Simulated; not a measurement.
Consider MnBr2 (1T sheet).

The cell holds 3 atoms: 1 Mn and 2 Br. Cell: a = 3.477 Å, b = 3.477 Å, c = 30.018 Å, α = 90.0°, β = 90.0°, γ = 120.0°. Vacuum lies along c.

```xyz
3
Lattice="0.0000 2.4583 2.4583 2.4583 -2.4583 0.0000 17.3306 17.3306 -17.3306" Properties=species:S:1:pos:R:3
Mn    5.5162    5.5162   -5.5162
Br    7.9228    5.4645   -5.4645
Br    5.5680    5.5680   -3.1097
```

The structure was relaxed with LDA. The structure was generated from a model, not taken from a measurement. The runs that relaxed it are not among those shown. The program's search for lower electronic states was switched off, so nothing shows that the state found is the lowest. PAW set soft_2, made with PBE.

A constrained-RPA run (non-magnetic LDA; Mn d, bands v3 to c2, 6×6×1 mesh, medium accuracy) builds 5 functions on bands 2.6 eV wide, with 5.0 electrons in the window. The bare on-site interaction is 17.0 eV and the bare J 0.54 eV.

Question: What U and J survive the screening?

On the Mn d shell, U = 4.41 eV (26 % of the bare value), U′ = 3.54 eV, J = 0.43 eV.

The parent state is non-magnetic and the interaction static (zero frequency); U depends on the window and the orbitals, so it belongs to this model alone.

Run time: 3 min on 4 threads of Arm Neoverse V2, shared host (SCF and constrained RPA, LDA, MnBr2, 3 atoms, k-mesh 12×12×1, cutoff 420 eV, screening k-mesh 6×6×1).

[Paths, hosts, dates, memory and timing lines, banners, echoed tables and standing remarks are left out of the program output.]

[Logs are printed without paths, hosts, clocks, repeated set-up lines and the standing remarks that a program may print on its own settings, such as how far it seeks lower states.]

[Runs of the session that timed out or met a known fault of the program may be left out.]

[Hosts, paths, dates, database ids (printed as entryN), source tags and the programs' standing remarks are cut or masked in the printed files.]
